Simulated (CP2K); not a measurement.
## Near-edge X-ray absorption of boron trichloride by TDDFT

Aim: the absorption lines of gas-phase boron trichloride (Cl L₂,₃ and B K edges), atom by atom, and how they depend on functional, basis and the core-level correction.

Program: CP2K 2026.2. Level of theory: linear-response TDDFT with core-valence separation, all-electron GAPW. Results are calculated unless marked as measured.

## Step 1: Starting point

Bond lengths: Cl1–B2 1.843 Å, B2–Cl3 1.843 Å, B2–Cl4 1.843 Å. Angles: Cl1–B2–Cl3 120.0°, Cl1–B2–Cl4 120.0°, Cl3–B2–Cl4 120.0°.

## Step 2: Geometry

The start structure is a rough guess, built from the bonding pattern.

File run.inp:

```
&GLOBAL
  PROJECT mol
  RUN_TYPE GEO_OPT
  PRINT_LEVEL LOW
  PREFERRED_DIAG_LIBRARY SCALAPACK
&END GLOBAL
&MOTION
  &GEO_OPT
    OPTIMIZER BFGS
    MAX_ITER 60
    MAX_FORCE 6.0E-4
    MAX_DR 6.0E-3
    RMS_DR 3.0E-3
  &END GEO_OPT
&END MOTION
&FORCE_EVAL
  &DFT
    BASIS_SET_FILE_NAME BASIS_MOLOPT_UZH
    POTENTIAL_FILE_NAME POTENTIAL_UZH
    CHARGE 0
    &MGRID
      CUTOFF 320
      REL_CUTOFF 40
    &END MGRID
    &SCF
      EPS_SCF 1.0E-6
      MAX_SCF 60
    &END SCF
    &XC
      &XC_FUNCTIONAL PBE
      &END XC_FUNCTIONAL
    &END XC
  &END DFT
  &SUBSYS
    &CELL
      ABC 11 11 11
      PERIODIC XYZ
    &END CELL
    &TOPOLOGY
      &CENTER_COORDINATES
      &END CENTER_COORDINATES
    &END TOPOLOGY
    &COORD
      Cl   -0.925500   -1.593600   -0.002500
      B    -0.000000   -0.000000    0.004300
      Cl   -0.917400    1.598300   -0.002000
      Cl    1.842900   -0.004700    0.000200
    &END COORD
    &KIND Cl
      BASIS_SET TZV2P-MOLOPT-PBE-GTH-q7
      POTENTIAL GTH-PBE-q7
    &END KIND
    &KIND B
      BASIS_SET TZV2P-MOLOPT-PBE-GTH-q3
      POTENTIAL GTH-PBE-q3
    &END KIND
  &END SUBSYS
&END FORCE_EVAL
```

Command:

```sh
> OMP_NUM_THREADS=2 cp2k.psmp -i run.inp -o run.out
```

Numbers of over 12 decimals in the logs are rounded to 6 here.

The program printed:

```text
 [... set-up and first SCF ...]
    13 DIIS/Diag.  0.96E-06    0.5     0.00000066       -47.8644719448  3.41E-13
  *** SCF run converged in    13 steps ***
  Electronic density on regular grids:        -24.0000000000       -0.0000000000
  Core density on regular grids:               23.9999999976       -0.0000000024
  Total charge density on r-space grids:       -0.0000000024
  Total charge density g-space grids:          -0.0000000024
  Overlap energy of the core charge distribution:               5.24722e-08
[...]
Total charge density on r-space grids:       -0.0000000024
  Total charge density g-space grids:          -0.0000000024
  Overlap energy of the core charge distribution:               3.4537e-07
  Self energy of the core charge distribution:               -107.159432
  Core Hamiltonian energy:                                     25.104394
  Hartree energy:                                              43.953342
  Exchange-correlation energy:                                 -9.774539
  Total energy:                                               -47.876235
 ENERGY| Total FORCE_EVAL ( QS ) energy [hartree]            -47.876235
```

The job ended after 33 s (2 threads of Arm Neoverse V1, shared host; peak memory 0.73 GiB; 60 s of CPU time).

The optimisation converged. Bond lengths (Å): Cl1–B2 1.747, B2–Cl3 1.747, B2–Cl4 1.747.

## Step 3: Cl L₂,₃ edge, PBEh(45%), aug-pc-2

One atom of each bonding pattern is excited: Cl1 (bonded to B), counted 3 times.

File run.inp:

```
&GLOBAL
  PROJECT mol
  RUN_TYPE ENERGY
  PRINT_LEVEL LOW
  PREFERRED_DIAG_LIBRARY SCALAPACK
&END GLOBAL
&FORCE_EVAL
  &DFT
    BASIS_SET_FILE_NAME EMSL_BASIS_SETS
    POTENTIAL_FILE_NAME POTENTIAL
    AUTO_BASIS RI_XAS MEDIUM
    CHARGE 0
    &MGRID
      CUTOFF 300
      REL_CUTOFF 50
      NGRIDS 5
    &END MGRID
    &QS
      METHOD GAPW
    &END QS
    &POISSON
      PERIODIC NONE
      PSOLVER WAVELET
    &END POISSON
    &SCF
      SCF_GUESS ATOMIC
      EPS_SCF 1.0E-07
      MAX_SCF 60
    &END SCF
    &RELATIVISTIC
      METHOD ZORA
      ZORA_TYPE MP
      TRANSFORMATION ATOM
    &END RELATIVISTIC
    &XC
      &XC_FUNCTIONAL
        &HYB_GGA_XC_PBEH
          _BETA 0.45
        &END HYB_GGA_XC_PBEH
      &END XC_FUNCTIONAL
      &HF
        FRACTION 0.45
        &MEMORY
          MAX_MEMORY 3000
        &END MEMORY
      &END HF
    &END XC
    &XAS_TDP
      &DONOR_STATES
        DEFINE_EXCITED BY_INDEX
        ATOM_LIST 1
        STATE_TYPES 2p
        N_SEARCH 16
        LOCALIZE
      &END DONOR_STATES
      TAMM_DANCOFF T
      N_EXCITED 16
      EXCITATIONS RCS_SINGLET
      EXCITATIONS RCS_TRIPLET
      SOC
      GRID Cl 150 200
      &KERNEL
        RI_REGION 3
        &XC_FUNCTIONAL
          &HYB_GGA_XC_PBEH
            _BETA 0.45
          &END HYB_GGA_XC_PBEH
        &END XC_FUNCTIONAL
        &EXACT_EXCHANGE
          FRACTION 0.45
        &END EXACT_EXCHANGE
      &END KERNEL
    &END XAS_TDP
    &LOCALIZE
    &END LOCALIZE
  &END DFT
  &SUBSYS
    &CELL
      ABC 12 12 12
      PERIODIC NONE
    &END CELL
    &TOPOLOGY
      &CENTER_COORDINATES
      &END CENTER_COORDINATES
    &END TOPOLOGY
    &COORD
      Cl   -0.877544   -1.510982   -0.001018
      B     0.000102    0.000008    0.000009
      Cl   -0.869840    1.515438   -0.000542
      Cl    1.747281   -0.004464    0.001551
    &END COORD
    &KIND Cl
      BASIS_SET aug-pc-2
      POTENTIAL ALL
    &END KIND
    &KIND B
      BASIS_SET aug-pc-2
      POTENTIAL ALL
    &END KIND
  &END SUBSYS
&END FORCE_EVAL
```

The program printed:

```text
[banner, memory and clock lines left out]
 [... set-up lines ...]
 [... banner ...]
 TOTAL NUMBERS AND MAXIMUM NUMBERS
  Total number of            - Atomic kinds:                                   2
                             - Atoms:                                          4
                             - Shell sets:                                    52
                             - Shells:                                        62
                             - Primitive Cartesian functions:                113
                             - Cartesian basis functions:                    232
                             - Spherical basis functions:                    196
  Maximum angular momentum of the orbital basis functions:                     3
 SCF PARAMETERS         Density guess:                                    ATOMIC
                        max_scf:                                              60
                        max_scf_history:                                       0
                        max_diis:                                              4
                        eps_scf:                                        1.00E-07
                        eps_scf_history:                                0.00E+00
                        eps_diis:                                       1.00E-01
                        eps_eigval:                                     1.00E-05
                        level_shift [a.u.]:                             0.000000
                        Mixing method:                           DIRECT_P_MIXING
                        No outer SCF
 Extrapolation method: initial_guess
 Number of electrons:                                                         56
 Number of occupied orbitals:                                                 28
 Number of molecular orbitals:                                                28
 Number of orbital functions:                                                196
 Number of independent orbital functions:                                    196
 SCF WAVEFUNCTION OPTIMIZATION
  Step     Update method      Time    Convergence         Total energy    Change
     1 P_Mix/Diag. 0.40E+00   22.7     0.38881882     -1411.7437481339 -1.41E+03
     2 P_Mix/Diag. 0.40E+00    2.2     0.22314500     -1411.4665251564  2.77E-01
     3 P_Mix/Diag. 0.40E+00    2.2     0.14366701     -1411.3342680310  1.32E-01
     4 P_Mix/Diag. 0.40E+00    2.2     0.09361912     -1411.2678827709  6.64E-02
     5 DIIS/Diag.  0.53E-02    2.2     0.07133441     -1411.2329311764  3.50E-02
     6 DIIS/Diag.  0.55E-03    2.2     0.00106737     -1411.1879465442  4.50E-02
     7 DIIS/Diag.  0.22E-03    2.2     0.00033087     -1411.1879478318 -1.29E-06
     8 DIIS/Diag.  0.18E-03    2.2     0.00027781     -1411.1879478698 -3.81E-08
     9 DIIS/Diag.  0.16E-03    2.2     0.00015170     -1411.1879478714 -1.58E-09
    10 DIIS/Diag.  0.92E-05    2.2     0.00000893     -1411.1879479162 -4.48E-08
    11 DIIS/Diag.  0.63E-05    2.1     0.00000297     -1411.1879479162 -4.12E-11
    12 DIIS/Diag.  0.57E-06    2.2     0.00000052     -1411.1879479163 -5.32E-11
    13 DIIS/Diag.  0.13E-06    2.2     0.00000014     -1411.1879479163 -6.82E-13
    14 DIIS/Diag.  0.25E-07    2.2     0.00000003     -1411.1879479163  2.27E-12
  *** SCF run converged in    14 steps ***
  Electronic density on regular grids:        -27.3819677537       28.6180322463
  Core density on regular grids:               56.0000000000        0.0000000000
  Hard and soft densities (Lebedev):         -235.4099550942     -206.7919233713
  Total Rho_soft + Rho1_hard - Rho1_soft      -55.9999994767
  Total charge density (r-space):               0.0000005233
  Total Rho_soft + Rho0_soft (g-space):         0.0000002381
  Overlap energy of the core charge distribution:               2.45883e-06
  Self energy of the core charge distribution:               -612.779617
  Core Hamiltonian energy:                                   -809.578573
  Hartree energy:                                             102.271425
  Exchange-correlation energy:                                 -7.210572
  Hartree-Fock Exchange energy:                               -38.973530
  GAPW| Exc from hard and soft atomic rho1:                   -42.338136
  GAPW| local Eh = 1 center integrals:                         -2.578948
  Total energy:                                             -1411.187948
  !===========================================================================!
  !                              XAS TDP                                      !
  !    Starting TDDFPT driven X-rays absorption spectroscopy calculations     !
  !===========================================================================!
  # Create and initialize the XAS_TDP environment
 LOCALIZE| The spread relative to a set of orbitals is computed
 LOCALIZE| Orbitals to be localized: Those with index between          1 and       16
 LOCALIZE| Spread defined by the Berry phase operator
 LOCALIZE| Optimal unitary transformation generated by Jacobi algorithm
  XAS_TDP| Reference calculation: Restricted Closed-Shell Kohn-Sham
  XAS_TDP| Tamm-Dancoff Approximation (TDA): On
  XAS_TDP| Transition Dipole Representation: VELOCITY
  XAS_TDP| EPS_PGF_XAS: 1.0E-05 (= EPS_PGF_ORB)
  XAS_TDP| EPS_FILTER: 1.0E-10
  XAS_TDP| Radial Grid(s) Info: Kind,  na,  nr
                                  Cl, 150, 200
  XAS_TDP| RI Region's Radius:  3.00 Ang
  XAS_TDP| XC Kernel Functional(s) used for the kernel:
 [... set-up lines ...]
  XAS_TDP| Exact Exchange Kernel: Yes
  EXACT_EXCHANGE| Scale: 0.450
  EXACT_EXCHANGE| Potential : Coulomb
  EXACT_EXCHANGE| EPS_SCREENING: 1.0E-08
  XAS_TDP| Overlap matrix occupation:  1.00
  # Localizing core orbitals for better identification
    Spread Functional     sum_in -w_i ln(|z_in|^2)    sum_in w_i(1-|z_in|^2)
                          sum_in w_i(1-|z_in|^2)/n
    Initial Spread (Berry) :                56.1718402079       45.2729851795
                                             2.8295615737
    Localization by iterative Jacobi rotation
    Localization  for spin   1 converged in  14735 iterations
    Spread Functional     sum_in -w_i ln(|z_in|^2)    sum_in w_i(1-|z_in|^2)
                          sum_in w_i(1-|z_in|^2)/n
    Total Spread (Berry) :                   2.1931831721        2.1885653734
                                             0.1367853358
  # Diagonalize localized MOs wrt the KS matrix in the subspace of each excited
    atom for better donor state identification.
  # Assign the relevant subset of the   16  lowest energy MOs to excited atoms
                    Associated    Associated        Distance to   MO spread (Ang^2)
  Spin  MO index    atom index     atom kind    MO center (Ang)   -w_i ln(|z_ij|^2)
     1         3             1            Cl          2.321E-07           3.170E-03
     1         6             1            Cl          8.968E-04           6.563E-02
     1         9             1            Cl          7.401E-04           5.739E-02
     1        12             1            Cl          8.767E-05           5.732E-02
     1        15             1            Cl          9.491E-05           5.728E-02
  # Integrating the xc kernel on the atomic grids ...
      Excited atom, natoms in RI_REGION:
                 1                    2
  # Computing the RI 3-center Coulomb integrals ...
  # Computing the RI 3-center Exchange integrals for batch    1(/   1) of 1 atoms of kind: Cl
  # Start of calculations for donor state of type 2p for atom   1 of kind Cl
    The following localized MO(s) have been associated with the donor state(s)
    based on the overlap with the components of a minimal STO basis:
                                             Spin   MO index     overlap(sum)
                                                1          9          1.36334
                                                1         12          1.36317
                                                1         15          0.99778
    The next best overlap for spin 1 is 0.00573 for MO with index    6
    Mulliken population analysis retricted to the associated MO(s) yields:
                                                  Spin  MO index     charge
                                                     1         9      1.000
                                                     1        12      1.000
                                                     1        15      1.000
    Calculations done:
    First singlet XAS excitation energy (eV):                199.782899
    First triplet XAS excitation energy (eV):                199.670438
    First SOC XAS excitation energy (eV):                    199.168478
  !===========================================================================!
  !     End of TDDFPT driven X-rays absorption spectroscopy calculations      !
  !===========================================================================!
 ENERGY| Total FORCE_EVAL ( QS ) energy [hartree]          -1411.187948
```

Elapsed: 72 s, on 2 threads; peak memory 2.2 GiB; 2.1 min of CPU time.

196 basis functions. The leading line of an atom is its first one with 35 % of the strongest within 2.5 eV of its lowest line over the strength cut. The first lines with a strength over 0.0003, states within 0.01 eV together:

```tsv
atom	energy (eV)	states	strength, one atom
Cl1 (bonded to B), 3 alike	199.31	1	0.0015
	199.37	1	0.0012
	200.84	2	0.0004
	200.89	1	0.0005
	200.91	1	0.0079
	200.93	1	0.0067
	201.19	1	0.0005
```

Broadened with Gaussians of full width 0.5 eV, alike atoms added (oscillator strength per eV; rows of zeros left out):

```tsv
E (eV)	sum
199.00	0.005
199.25	0.014
199.50	0.011
199.75	0.002
200.25	0.001
200.50	0.014
200.75	0.065
201.00	0.082
201.25	0.028
201.50	0.003
201.75	0.002
202.00	0.016
202.25	0.058
202.50	0.066
202.75	0.026
203.00	0.013
203.25	0.035
203.50	0.047
203.75	0.037
204.00	0.031
204.25	0.027
204.50	0.042
204.75	0.071
205.00	0.094
205.25	0.067
205.50	0.025
205.75	0.015
206.00	0.029
206.25	0.053
206.50	0.052
```

## Step 4: GW2X correction, Cl L₂,₃ edge

Changed: GW2X switched on. The orbitals of the earlier run with this functional and basis are copied in, so most of the SCF is skipped.

Edit run.inp of step 3 so:

```diff
@@ -25,3 +25,3 @@
     &SCF
-      SCF_GUESS ATOMIC
+      SCF_GUESS RESTART
       EPS_SCF 1.0E-07
@@ -72,2 +72,4 @@
       &END KERNEL
+      &GW2X
+      &END GW2X
     &END XAS_TDP
```

The program printed:

```text
 [... SCF ...]
 Total energy:                                             -1411.187948
 [...]
  # Start of calculations for donor state of type 2p for atom   1 of kind Cl
    The following localized MO(s) have been associated with the donor state(s)
    based on the overlap with the components of a minimal STO basis:
                                             Spin   MO index     overlap(sum)
                                                1          9          1.36334
                                                1         12          1.36317
                                                1         15          0.99778
    The next best overlap for spin 1 is 0.00573 for MO with index    6
    Mulliken population analysis retricted to the associated MO(s) yields:
                                                  Spin  MO index     charge
                                                     1         9      1.000
                                                     1        12      1.000
                                                     1        15      1.000
    - GW2X correction for donor MO with spin  1 and MO index    9:
                             iteration                convergence (eV)
                                     1                       10.795259
                                     2                        1.199151
                                     3                        0.006659
      Final GW2X shift for this donor MO (eV):   2.633859
    - GW2X correction for donor MO with spin  1 and MO index   12:
                             iteration                convergence (eV)
                                     1                       10.829341
[...]
Final GW2X shift for this donor MO (eV):   2.654566
    - GW2X correction for donor MO with spin  1 and MO index   15:
                             iteration                convergence (eV)
[...]
2                        1.213861
                                     3                        0.006830
      Final GW2X shift for this donor MO (eV):   2.680879
    Calculations done:
    First singlet XAS excitation energy (eV):                202.463777
    First triplet XAS excitation energy (eV):                202.324984
    First SOC XAS excitation energy (eV):                    201.830132
    Ionization potentials for XPS (GW2X + SOC):              208.334622
                                                             206.802206
                                                             206.748287
  !===========================================================================!
  !     End of TDDFPT driven X-rays absorption spectroscopy calculations      !
  !===========================================================================!
 ENERGY| Total FORCE_EVAL ( QS ) energy [hartree]          -1409.273554
```

Wall time 46 s (2 threads); peak memory 2.4 GiB; 76 s of CPU time.

The closing ENERGY line (-1409.274 Ha) differs from the SCF total energy (-1411.188 Ha); it is printed after the GW2X step and isn't used here.

The lowest line over the strength cut lies at 201.96 eV, against 199.31 eV (PBEh(45%), aug-pc-2).

Core ionisation energies at this level: Cl1 206.75/206.80/208.33 eV; the 2p½ level lies 1.56 eV above the 2p3/2 pair.

[end of part 1 of 2]

[Banner, clock and machine lines of the logs are left out without a mark of their own.]

[Logs are printed without paths, hosts, clocks, repeated set-up lines and the standing remarks that a program may print on its own settings, such as how far it seeks lower states.]

[Hosts, paths, dates, database ids (printed as entryN), source tags and the programs' standing remarks are cut or masked in the printed files.]
